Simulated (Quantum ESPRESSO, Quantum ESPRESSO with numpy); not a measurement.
## BeCdO2 (invented, CuAu-ordered zincblende type): Seebeck coefficient, 300 K against p-type doping, fitted and tested on a withheld row

System: BeCdO2 (invented, CuAu-ordered zincblende type), 1 Be, 1 Cd and 2 O in the cell, space group P-4m2. Cell as run: a = 3.015, b = 3.015, c = 4.870 Å, angles 90.0, 90.0, 90.0°, 4 atoms. From the study “BeCdO2 (invented, CuAu-ordered zincblende type): band edges, effective masses and transport”.

Method: DFT PBE, scalar-relativistic, plane waves, GBRV ultrasoft pseudopotentials (Quantum ESPRESSO 7.5). Settings shared by all rows: cutoff 45 Ry. Semilocal functionals usually give gaps that are too small, and light masses that are too light along with them. Spin–orbit coupling is left out, which can shift and split bands of the heavier elements. The structure was built on a prototype and is not known to exist; its stability against other structures was not tested.

Mean of the diagonal.

The table, with one value held back:

```csv
p-type doping (cm⁻³),"Seebeck coefficient, 300 K (μV/K)"
1.000e17,869.3
1.000e18,670.9
3.000e18,576.4
1.000e19,?
3.000e19,379.4
1.000e20,279.3
3.000e20,195.1
1.000e21,124.5
```

**Question.** Fit the rows given and predict the Seebeck coefficient, 300 K at p-type doping = 1.000e19 cm⁻³.

**Law.** For a non-degenerate semiconductor the Seebeck coefficient moves by (k/e) ln 10 = 198 μV/K for each decade of carriers, a straight line in log10 n. Only rows with |S| over 200 μV/K (a picked bound, near the onset of degeneracy) and past any maximum of |S| are used. In symbols, S = c0 + c1 log10 n, with Seebeck coefficient, 300 K in μV/K.

**Fit.** Least squares on 5 rows: the means are 18.5908 for log10 n and 555.06 for the value; the sums about the means are Sxx = 5.66383 and Sxy = -1115.03. So c1 = Sxy/Sxx = -196.868 and c0 = 555.06 − c1 × 18.5908 = 4215.

```csv
p-type doping (cm⁻³),log10 n,computed,fit,computed − fit
1.000e17,17,869.3,868.24,1.06
1.000e18,18,670.9,671.38,-0.48
3.000e18,18.477,576.4,577.47,-1.07
3.000e19,19.477,379.4,380.60,-1.20
1.000e20,20,279.3,277.64,1.66
```

The slope is -197 μV/K a decade, 99 % of the non-degenerate 198.

**Prediction.** At p-type doping = 1.000e19 cm⁻³, log10 n = 19, so the law predicts 474.51 μV/K. The computed value is 473.0 μV/K, 1.51 below the prediction (0.3 % of it). The row lies between fitted rows, so this is an interpolation. The miss is 1.3 times the rms residual of the fit, 1.16.

Measured cost of this study's runs, whether or not they are used above (Quantum ESPRESSO's pw.x, PBE, BeCdO2, 4 atoms, cutoff 45 Ry), all on 4 MPI ranks of Arm Neoverse V2, shared host:

| run | k-mesh | dense mesh | runs | wall time |
| --- | --- | --- | --- | --- |
| SCF | 6×6×4 | – | 1 | 5.1 s |
| cell relaxation | 8×8×6 | – | 1 | 85 s |
| SCF | 8×8×6 | – | 1 | 8.2 s |
| states at fixed density | 18×18×10 | 18×18×10 | 1 | 31 s |
| bands at fixed density | – | – | 4 | 2.9 to 16 s each |

Each time is that of one step. Some steps read the files of earlier runs, which need not all be listed here.

[Launcher and loader lines and one remark on files are left out of these logs.]

[Logs are printed without paths, hosts, clocks, repeated set-up lines and the standing remarks that a program may print on its own settings, such as how far it seeks lower states.]

[Hosts, paths, dates, database ids (printed as entryN), source tags and the programs' standing remarks are cut or masked in the printed files.]
